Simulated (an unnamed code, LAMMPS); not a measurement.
# Charge trapping in a frame of liquid 1,3,5-triphenylbenzene from 473 K (126 atoms), part 2 of 4

Does an extra electron or hole in a frame of liquid 1,3,5-triphenylbenzene from 473 K (126 atoms) stay spread out, or do the atoms trap it?

unnamed code; Kohn-Sham DFT, PBE+D3(BJ), PAW (set soft_2), plane waves.

The cell: 72 C and 54 H. The network of contacts between molecules at the start is that of the classical potential that made the cell. Sampling is at Γ alone, for a cell whose shortest periodic width is 11 Å. The liquid is relaxed first.

So far. Step 2 (Single point at the start): The r.m.s. force at the start is 1.4 eV/Å. Step 3 (Relaxation): The relaxation converged after 13 steps, 8.16 eV below its start, with a largest force component of 0.047 eV/Å.

## (4) Single point at the relaxed geometry

The electronic structure is read at the final geometry, in a run of its own.

The input, input.yaml:

```yaml
crystal:
  lattice:
    - [11.40104, 0.0, 0.0]
    - [0.0, 11.40104, 0.0]
    - [0.0, 0.0, 11.40104]
  atoms:
    - { symbol: C, position: [0.9498, 0.31387, 0.99259] }
    - { symbol: C, position: [0.8811, 0.29894, 0.09265] }
    - { symbol: C, position: [0.81354, 0.39149, 0.13579] }
    - { symbol: C, position: [0.81434, 0.49887, 0.07686] }
    - { symbol: C, position: [0.88275, 0.51378, 0.97665] }
    - { symbol: C, position: [0.95261, 0.42187, 0.93312] }
    [... 114 atom lines left out ...]
    - { symbol: H, position: [0.55423, 0.85727, 0.1818] }
    - { symbol: H, position: [0.66315, 0.04371, 0.15609] }
    - { symbol: H, position: [0.80414, 0.11086, 0.30941] }
    - { symbol: H, position: [0.83701, 0.98769, 0.48697] }
    - { symbol: H, position: [0.72691, 0.80344, 0.51362] }
    - { symbol: H, position: [0.71258, 0.61359, 0.44169] }
kpoints:
  mp_grid: { grid: [1, 1, 1] }
hamiltonian:
  xc: pbe
  dispersion: d3bj
scf:
  occupations: { method: fixed }
output:
  forces: true
  stress: true
  populations: true
  dos:
    method: { smearing: { sigma: 0.15 } }
    de: 0.1
    projected: { site_lists: { C: [C], H: [H] } }
  eigenvalues: true
  write_density: true
  write_potential: true
  volumetric_format: npy
```

Command:

```console
dft run input.yaml --threads 4 --pin off --max-ram 8192MiB --backend cpu --events-out ev --progress --plain --runs-dir out
```

Numbers of over 12 decimals in the logs are rounded to 6 here.

The log of the run:

```text
[...]
Crystal: 126 atoms, lattice volume = 1481.950 Å³
Basis set: ecut = 420 eV, 28887 PW (Γ), exchange–correlation on 160×160×160 points (8 copies of the dense FFT grid, shifted against one another)
Bands: 297, of which v1, the nominal top of the filled ones, is band 171 counted from 1 (170 counted from 0)
Symmetry: 1 space group operations
[...]
k-points: 1
[...]
SCF iter   1: F=—  HF=-18933.687700 eV  |F-HF|=—  |Δ(HF+E_count)|=         —  Δρ=3.00e-3  dr2=1.99e-1  ethr=1.77e-3  ⟨swp⟩=5.0  Hψ=1036  notcnv=0  defer=122
[...]
SCF iter   9: F=-18933.682172 eV  HF=-18933.682172 eV  |F-HF|=1.81e-8  |Δ(HF+E_count)|=   7.93e-8  Δρ=1.26e-6  dr2=4.01e-8  ethr=2.92e-11  ⟨swp⟩=26.0  Hψ=3015  notcnv=0
SCF 1 converged in 9 iterations: F = -18933.682172 eV  dr2 = 4.01e-8
[...]
WARN: The input density's exchange-correlation potential varies sharply where the density is thin. Do not read a vacuum level from v_tot or v_xc, or from such a field of the output density. On a cell that repeats whose density bears no net charge and no dipole along the vacuum's axis use v_es (v_loc + v_h of the components); [...]
SCF converged after 9 iterations
Free energy (F): -18933.682172 eV
[...]
Internal energy: -18933.682172 eV  (E = F + TS)
E sigma→0 (E₀):  -18933.682172 eV
Fermi energy:    -0.341178 eV
[...]
--- Forces (eV/Å), atoms counted from 1 ---
  atom   1  C     -0.00131646    -0.00117241     0.00208708
  atom   2  C     -0.00382505    -0.00410425     0.00400724
  atom   3  C      0.00464353     0.00393654     0.00081840
  atom   4  C      0.00183196    -0.00533622     0.00198153
  atom   5  C     -0.00242888    -0.00071413    -0.00128882
  atom   6  C      0.00087602     0.00116240     0.00025380
  atom   7  C      0.00562794    -0.00163175    -0.00362625
  atom   8  C     -0.00324979    -0.00602594     0.00126078
  atom   9  C      0.00240886    -0.00084121     0.00318014
  atom  10  C      0.00543148    -0.00384602    -0.00310992
  atom  11  C     -0.00843984     0.00745724     0.00272760
  atom  12  C     -0.00510033    -0.01758154    -0.02159678
  atom  13  C     -0.01016652     0.00552236     0.00285365
  atom  14  C      0.01517574    -0.01101602    -0.00419024
[...]
atom 125  H      0.00222969    -0.00073102     0.00015181
  atom 126  H     -0.00584369    -0.00091069    -0.00017596
  max |Σ_I F_I| component: 1.40e-5 eV/Å
--- Stress (GPa, compression-positive) ---
       -0.369374       0.047087      -0.007717
        0.047088      -0.320078      -0.051300
       -0.007719      -0.051300      -0.417497
  P = ⅓ Tr σ = -0.3690 GPa (-3.690 kbar)
--- Band table (eV) ---
[...]
--- Löwdin populations: 126 sites ---
  site symbol       q [e]
     0      C      4.1351
     1      C      4.1220
     2      C      4.1285
[...]
125      H      0.8146
  spilling = 0.012187 (of n_electrons = 342.000000)
```

The job ended after 13 s (4 threads of Arm Neoverse V2, shared host; peak memory 1.6 GiB; 51 s of CPU time).

The program notes that the exchange-correlation potential is rough where the density is thin.

Numbers from this run:

| Item | Value |
| --- | --- |
| free energy | -18933.6822 eV |
| free energy per atom | -150.2673 eV/atom |
| SCF cycles | 9 |
| pressure | -0.369 GPa |
| r.m.s. force component | 0.00833 eV/Å |
| longest force | 0.06138 eV/Å |
| Fermi energy | -0.3412 eV |
| gap (highest filled to lowest empty level) | 3.388 eV |
| spilling of the projection | 0.01219 |

Löwdin charges by element (they lack the spilled electrons, 0.033 e an atom on average):

```csv
element,coordination,atoms,mean charge (e),spread,least,most
C,all,72,-0.0854,0.0755,-0.151,0.0558
H,all,54,0.191,0.0062,0.175,0.201
```

States in the cell by windows of 1 eV, zero at the Fermi level; the larger projections on atomic orbitals stand beside the total:

```
from (eV)  to (eV)  total   C p  H s   C s
      -18      -17    0.0   0.0  0.0   0.0
      -17      -16    7.9   1.0  0.5   6.3
      -16      -15   16.1   3.2  1.1  11.5
      -15      -14    5.4   1.6  0.3   3.4
      -14      -13   14.6   4.1  1.3   9.1
      -13      -12   26.9   8.0  2.6  16.0
      -12      -11    1.1   0.3  0.1   0.6
      -11      -10   11.0   6.0  1.1   3.6
      -10       -9   24.3  13.1  3.1   7.7
       -9       -8   13.1   8.0  1.7   3.1
       -8       -7   11.1   7.7  2.4   0.7
       -7       -6   22.4  15.0  4.7   2.3
       -6       -5   31.6  22.8  5.6   2.8
       -5       -4   39.5  31.0  7.1   0.8
       -4       -3   35.6  30.4  4.5   0.3
       -3       -2   33.3  25.6  7.3   0.2
       -2       -1   15.7  15.4  0.1   0.1
       -1        0   28.7  28.5  0.0   0.1
        0        1    3.6   3.5  0.0   0.0
        1        3    0.0   0.0  0.0   0.0
        3        4   15.7  14.7  0.2   0.1
        4        5   23.5  20.0  1.2   0.4
```

With fixed occupations the program's Fermi level is the highest filled level; weight inside the gap is the broadening of levels at its edges.

The levels nearest the highest filled one (over half full), pooled over k-points and spins:

| level less the highest filled one (eV) | occupation |
| --- | --- |
| -0.211 | 2 |
| -0.165 | 2 |
| -0.103 | 2 |
| -0.069 | 2 |
| -0.047 | 2 |
| 0 | 2 |
| 3.39 | 0 |
| 3.44 | 0 |
| 3.46 | 0 |
| 3.50 | 0 |
| 3.56 | 0 |
| 3.60 | 0 |

Electrostatic potential energy in the bc plane at fractional x = 0.385, with atoms of C and H within 0.2 Å of it. With pseudopotentials it is smooth inside the atoms' cores, unlike the true potential.

Ten even steps from '_' (-42 eV) to '@' (6 eV), each cell a mean:
```
@@@@@@@@@@@@@@@@@@@@@@@@@@@@@@@@%%##++##%%@@@@%%==____::++++%%@@
@@@@@@@@@@@@@@@@@@@@@@@@@@@@@@@@@@@@@@@@@@@@@@@@**::::++--::%%@@
@@@@@@@@@@@@@@@@@@@@@@@@@@@@@@@@@@@@@@@@@@@@@@@@@@%%%%@@%%%%@@@@
@@@@@@@@@@@@@@@@@@@@@@@@@@@@@@@@@@@@@@@@@@@@@@@@@@@@@@@@@@@@@@@@
@@@@@@@@@@@@@@@@@@@@@@@@@@@@@@@@@@@@@@@@@@@@@@@@@@@@@@@@@@@@@@@@
@@@@@@@@@@@@@@@@@@@@@@@@@@@@@@@@@@@@@@@@@@@@@@@@@@@@@@@@@@@@@@@@
@@@@@@@@@@@@@@@@@@@@@@@@@@@@@@@@@@@@@@@@@@%%%%%%%%%%%%@@%%%%@@@@
##@@@@@@@@@@@@@@@@@@@@@@@@@@@@@@@@@@##==++==--++--..::**++++##++
++@@@@@@@@@@@@@@@@@@@@@@@@@@@@@@@@@@**::==++==++..____++******..
@@@@@@@@@@@@@@@@@@%%@@@@@@@@@@@@@@@@@@%%@@%%%%%%**--++%%%%%%@@%%
@@@@@@@@@@@@@@@@@@%%@@@@@@@@@@@@@@@@@@@@@@@@@@@@@@@@@@@@@@@@@@@@
@@@@@@@@@@@@@@@@@@@@@@@@@@@@@@@@@@@@@@@@@@@@@@@@@@@@@@@@@@@@@@@@
@@@@@@%%##%%@@@@@@@@@@@@%%**##%%%%%%@@@@@@@@@@@@@@@@@@@@@@@@@@@@
@@@@@@++..##@@@@@@@@@@@@##..::**++**##**##@@@@@@@@@@@@@@@@@@@@@@
@@@@@@%%##%%@@@@@@@@@@@@@@%%##**++++..__..##%%%%@@@@@@@@@@@@@@@@
@@@@@@@@@@@@@@@@@@@@@@@@@@@@@@@@%%**..__..****####%%@@@@@@@@@@@@
@@@@@@@@@@@@@@@@@@@@@@@@@@@@@@@@@@%%##++**%%####==--%%@@@@@@@@@@
@@@@@@@@@@@@@@@@@@@@@@@@@@@@@@@@@@@@@@@@@@@@@@@@%%##@@@@@@@@@@@@
@@@@@@@@@@@@@@@@@@@@@@@@@@@@@@@@@@@@@@@@@@@@@@@@@@@@@@@@@@@@@@@@
@@@@@@%%%%%%####@@@@@@@@@@@@@@@@@@@@@@@@@@@@@@@@@@@@@@@@@@@@@@@@
@@@@%%++**==__..**%%@@@@@@%%%%%%@@@@@@@@@@@@@@@@@@@@@@@@@@@@@@@@
@@@@@@%%%%==__..++%%@@%%##==::==%%%%##%%@@@@@@@@@@@@@@@@@@@@@@@@
@@@@@@@@@@%%****##%%%%%%**______++::__::##%%@@@@@@%%%%@@@@@@@@@@
@@@@@@@@@@@@@@%%%%%%%%%%##++--++**..__..**%%@@%%**--::**%%@@@@@@
```
Columns run along b (11.4 Å; values clipped at the 3rd and 97th percentile), rows up along c (11.4 Å). Atoms in or near the plane, at fractional coordinates: C at (0.79, 0.65), H at (0.13, 0.43), H at (0.60, 0.65), H at (0.98, 0.65), C at (0.57, 0.03), C at (0.44, 0.06), C at (0.81, 0.97), H at (0.90, 0.94), C at (0.60, 0.36), H at (0.43, 0.43), H at (0.78, 0.30).

Valence density in the bc plane at fractional x = 0.385, with atoms of C and H within 0.2 Å of it. It is the smooth field of the valence electrons, not physical close to the nuclei.

Ten even steps from '_' (0.0 e/Å³) to '@' (1.9 e/Å³), each cell a mean:
```
______________________............--==--::____::++@@@@@@##==..__
______________________________________________..--++****##++..__
________________________________________________............____
________________________________________________________________
________________________________________________________________
________________________________________________________________
______________________________________....::::::::::::::::....__
::__________________________________..++******##%%####**++======
--__________________________________::**##++++##@@@@@@##++==++**
__________________..__________________......::::======--::......
________________....______________________________....__________
________________________________________________________________
______..::..______________::--::::....__________________________
____..--**::____________..**%%**++====--::....__________________
______..::..______________::--==++##@@%%##++--::..______________
______________________________..::==##%%@@**====--::____________
__________________________________..::--==------++==..__________
______________________________________________......____________
________________________________________________________________
______..::::::::..______________________________________________
____..--++**##**==..____........________________________________
______..--**@@@@**::....--++**++--::--::....____________________
________..::++**==::..::++@@@@%%##%%%%##==..__....::....________
____________..::::....::==****++**##@@%%==......==****==::______
```
Columns run along b (11.4 Å), rows up along c (11.4 Å). Atoms in or near the plane, at fractional coordinates: C at (0.79, 0.65), H at (0.13, 0.43), H at (0.60, 0.65), H at (0.98, 0.65), C at (0.57, 0.03), C at (0.44, 0.06), C at (0.81, 0.97), H at (0.90, 0.94), C at (0.60, 0.36), H at (0.43, 0.43), H at (0.78, 0.30).

Between filled and empty levels lie 3.39 eV (at Γ alone); a semilocal functional tends to put such gaps too low. In a disordered cell it changes from sample to sample and from frame to frame. Mean Löwdin charges: C -0.09, H +0.19 e (they miss 1.2 % of the electrons, so they add up to more than the cell's charge). The largest share in the top eV of filled states is C p (100 % of the projected weight), and in the lowest eV of empty states C p (98 % of the projected weight).

## (5) An extra electron, atoms held

The electron count changes by one with the atoms held: a vertical process, on a uniform background, with spin and a narrow Fermi–Dirac smearing. Its energy against the neutral cell hangs on the program's zero of potential.

The input, input.yaml:

```yaml
crystal:
  lattice:
    - [11.40104, 0.0, 0.0]
    - [0.0, 11.40104, 0.0]
    - [0.0, 0.0, 11.40104]
  atoms:
    [... the 126 atom lines of step 4 ...]
total_charge: -1
kpoints:
  mp_grid: { grid: [1, 1, 1] }
hamiltonian:
  xc: pbe
  dispersion: d3bj
scf:
  occupations: { method: fermi_dirac, width: 0.01 }
  lower_state_search: "off"
output:
  forces: true
  stress: true
  populations: true
  dos:
    method: { smearing: { sigma: 0.08 } }
    de: 0.1
    projected: { site_lists: { C: [C], H: [H] } }
  eigenvalues: true
  write_density: true
  write_potential: true
  volumetric_format: npy
magnetization:
  spin_polarized: true
  initial_magnetization: 1
```

The log of the run:

```text
[...]
Crystal: 126 atoms, lattice volume = 1481.950 Å³
Basis set: ecut = 420 eV, 28887 PW (Γ), exchange–correlation on 160×160×160 points (8 copies of the dense FFT grid, shifted against one another)
Bands: 298, of which v1, the nominal top of the filled ones, is band 172 counted from 1 (171 counted from 0)
Symmetry: 1 space group operations
[...]
k-points: 1
[...]
Starting moments: Σ|m| = 1 μB on 126 of 126 sites
[...]
SCF iter   1: F=—  HF=-18999.178119 eV  |F-HF|=—  |Δ(HF+E_count)|=         —  Δρ=5.42e-2 (↑5.39e-2 ↓5.42e-2)  dr2=1.87e2  dr2_m=3.43e-2  M=1.000 μB ∫|m|=1.010 μB  β_m=1.00  ethr=3.10e-3  ⟨swp⟩=5.0  Hψ=2400  notcnv=0  defer=197
[...]
spin=Collinear: Resta preconditioning applied to the charge; magnetization (m = ρ↑ − ρ↓) channel mixes plain (no charge-response kernel on spin).
SCF iter   2: F=—  HF=-18957.449125 eV  |F-HF|=—  |Δ(HF+E_count)|=         —  Δρ=3.52e-2 (↑3.52e-2 ↓3.52e-2)  dr2=7.50e1  dr2_m=2.82e-2  M=0.533 μB ∫|m|=0.689 μB  β_m=0.30  ethr=3.10e-3  ⟨swp⟩=2.0  Hψ=1050  notcnv=0  defer=230
[...]
spin=Collinear: Kerker preconditioning applied to the charge; magnetization (m = ρ↑ − ρ↓) channel mixes plain (no charge-response kernel on spin).
SCF iter   3: F=—  HF=-18946.093448 eV  |F-HF|=—  |Δ(HF+E_count)|=    1.14e1  Δρ=2.58e-2 (↑2.58e-2 ↓2.57e-2)  dr2=4.30e1  dr2_m=1.76e-2  M=0.956 μB ∫|m|=1.052 μB  β_m=0.30  ethr=3.10e-3  ⟨swp⟩=2.0  Hψ=546  notcnv=0  defer=230
SCF iter   4: F=—  HF=-18930.498068 eV  |F-HF|=—  |Δ(HF+E_count)|=    1.56e1  Δρ=6.53e-3 (↑6.53e-3 ↓5.81e-3)  dr2=4.45e0  dr2_m=2.68e-2  M=0.862 μB ∫|m|=1.120 μB  β_m=0.30  ethr=3.10e-3  ⟨swp⟩=3.5  Hψ=937  notcnv=0  defer=217
[...]
SCF iter  10: F=—  HF=-18930.568650 eV  |F-HF|=—  |Δ(HF+E_count)|=   4.00e-2  Δρ=7.54e-4 (↑7.54e-4 ↓5.64e-4)  dr2=8.88e-2  dr2_m=7.14e-4  M=0.999 μB ∫|m|=1.120 μB  β_m=0.30  ethr=6.02e-5  ⟨swp⟩=2.5  Hψ=419  notcnv=0  defer=218
[...]
spin-set hold released at iteration 10 (site moments contracting): the magnetisation degrees of freedom join the quasi-Newton model from the next iteration; the mixer history was flushed
SCF iter  11: F=—  HF=-18930.575859 eV  |F-HF|=—  |Δ(HF+E_count)|=   7.21e-3  Δρ=4.48e-4 (↑4.48e-4 ↓4.45e-4)  dr2=6.19e-2  dr2_m=1.00e-4  M=0.999 μB ∫|m|=1.125 μB  β_m=0.53  ethr=2.59e-5  ⟨swp⟩=2.0  Hψ=535  notcnv=0  defer=218
[...]
SCF iter  13: F=—  HF=-18930.587224 eV  |F-HF|=—  |Δ(HF+E_count)|=   9.60e-3  Δρ=3.34e-4 (↑3.34e-4 ↓2.83e-4)  dr2=3.11e-2  dr2_m=2.10e-4  M=0.999 μB ∫|m|=1.133 μB  β_m=0.36  ethr=1.81e-5  ⟨swp⟩=2.5  Hψ=585  notcnv=0  defer=218
[...]
SCF iter  26: F=-18930.600383 eV  HF=-18930.600383 eV  |F-HF|=2.16e-9  |Δ(HF+E_count)|=   1.46e-9  Δρ=2.99e-7 (↑2.99e-7 ↓1.58e-7)  dr2=3.35e-9  dr2_m=5.29e-10  M=0.999 μB ∫|m|=1.137 μB  β_m=0.42  ethr=3.37e-12  ⟨swp⟩=5.5  Hψ=2312  notcnv=0
SCF iter  27: F=-18930.600383 eV  HF=-18930.600383 eV  |F-HF|=1.93e-10  |Δ(HF+E_count)|=  5.86e-10  Δρ=1.15e-7 (↑1.15e-7 ↓6.98e-8)  dr2=3.38e-10  dr2_m=9.94e-11  M=0.999 μB ∫|m|=1.137 μB  ethr=1.00e-12  ⟨swp⟩=4.5  Hψ=2320  notcnv=0
SCF 1 converged in 27 iterations: F = -18930.600383 eV  dr2 = 3.38e-10
[...]
SCF converged after 27 iterations
Magnetization: 0.9991 μB (171.9996 up, 171.0004 down)
Absolute magnetization: 1.1370 μB (∫|ρ↑−ρ↓|, with the PAW one-centre terms)
[...]
Per-site moments (μB) at R_I (Å): [(0.00150329, 0.449779), (0.000460155, 0.449875), (0.00738322, 0.449831), (-0.000965918, 0.450021), (0.00535407, 0.449656), [...]
Free energy (F): -18930.600383 eV
[...]
Internal energy: -18930.590406 eV  (E = F + TS)
E sigma→0 (E₀):  -18930.595395 eV
Entropy (-TS):   -0.009977 eV (-0.079 meV/atom)
Fermi energy:    3.129334 eV
[...]
Σ components = -18930.600383   (vs F -18930.600383, Δ=0.00e0)
--- Forces (eV/Å), atoms counted from 1 ---
  atom   1  C     -0.07552892    -0.11306511     0.10874363
  atom   2  C      0.09687902    -0.09892594    -0.09515122
  atom   3  C     -0.11715435     0.03291993     0.13327176
  atom   4  C      0.05802449     0.06128050    -0.08266382
[...]
atom 126  H     -0.01301416    -0.00590921    -0.01354711
  max |Σ_I F_I| component: 9.27e-7 eV/Å
--- Stress (GPa, compression-positive) ---
       -0.472011       0.055822       0.010104
        0.055823      -0.116272      -0.100476
        0.010103      -0.100477      -0.565186
  P = ⅓ Tr σ = -0.3845 GPa (-3.845 kbar)
--- Band table (eV) ---
[...]
--- Löwdin populations: 126 sites ---
  site symbol       q [e]    m [muB]
     0      C      4.1468     0.0083
     1      C      4.1344     0.0037
     2      C      4.1506     0.0366
[...]
125      H      0.8230    -0.0023
  spilling = 0.012143 (of n_electrons = 343.000000)
```

The job ended after 50 s (4 threads; peak memory 2.6 GiB; 3.3 min of CPU time).

An extra electron, atoms held: the energy stands 3.08 eV above that of the reference, with a moment of 1.00 μB.

The levels nearest the highest filled one (over half full), pooled over k-points and spins:

```
level less the highest filled one (eV)  occupation
                                 -3.37           1
                                 -3.36           1
                                 -3.27           1
                                     0       0.824
                                 0.032        0.16
                                0.0574       0.015
                                0.0805       0.001
                                0.0994           0
```

Spin density in the bc plane at fractional x = 0.385, with atoms of C and H within 0.2 Å of it.

Ten even steps from '0' (-0.68 × 1e-2 e/Å³) to '9' (2.17 × 1e-2 e/Å³), each cell a mean:
```
22222222222222222101222222222222
22222222222222222222222222222222
22222222222222222222222222222222
22222222222222222222222222222222
22222222222222222222222222222222
22222222222222222222222222222222
22222222222222222222222222222222
22222222222222222222222222222222
22222222222222222222222222222222
22222222222222222222222222222222
22222222222222222222222222222222
22222222222222233222222222222222
22222222222222234322222222222222
22222222222221223324532222222222
22222222222222222238732222222222
22222222222222222379422222222222
22222222222222222368422222222222
22222222222222222334322222222222
22222222222222222222222222222222
22222222222222222222222222222222
22222222222222222222222222222222
22222222222222332212222222222222
22222222222222222101222222222222
22222222222222222101222222222222
```
Columns run along b (11.4 Å), rows up along c (11.4 Å). Atoms in or near the plane, at fractional coordinates: C at (0.79, 0.65), H at (0.13, 0.43), H at (0.60, 0.65), H at (0.98, 0.65), C at (0.57, 0.03), C at (0.44, 0.06), C at (0.81, 0.97), H at (0.90, 0.94), C at (0.60, 0.36), H at (0.43, 0.43), H at (0.78, 0.30).

(Part 2 of 4 ends here.)

[Logs are printed without paths, hosts, clocks, repeated set-up lines and the standing remarks that a program may print on its own settings, such as how far it seeks lower states.]

[Hosts, paths, dates, database ids (printed as entryN), source tags and the programs' standing remarks are cut or masked in the printed files.]
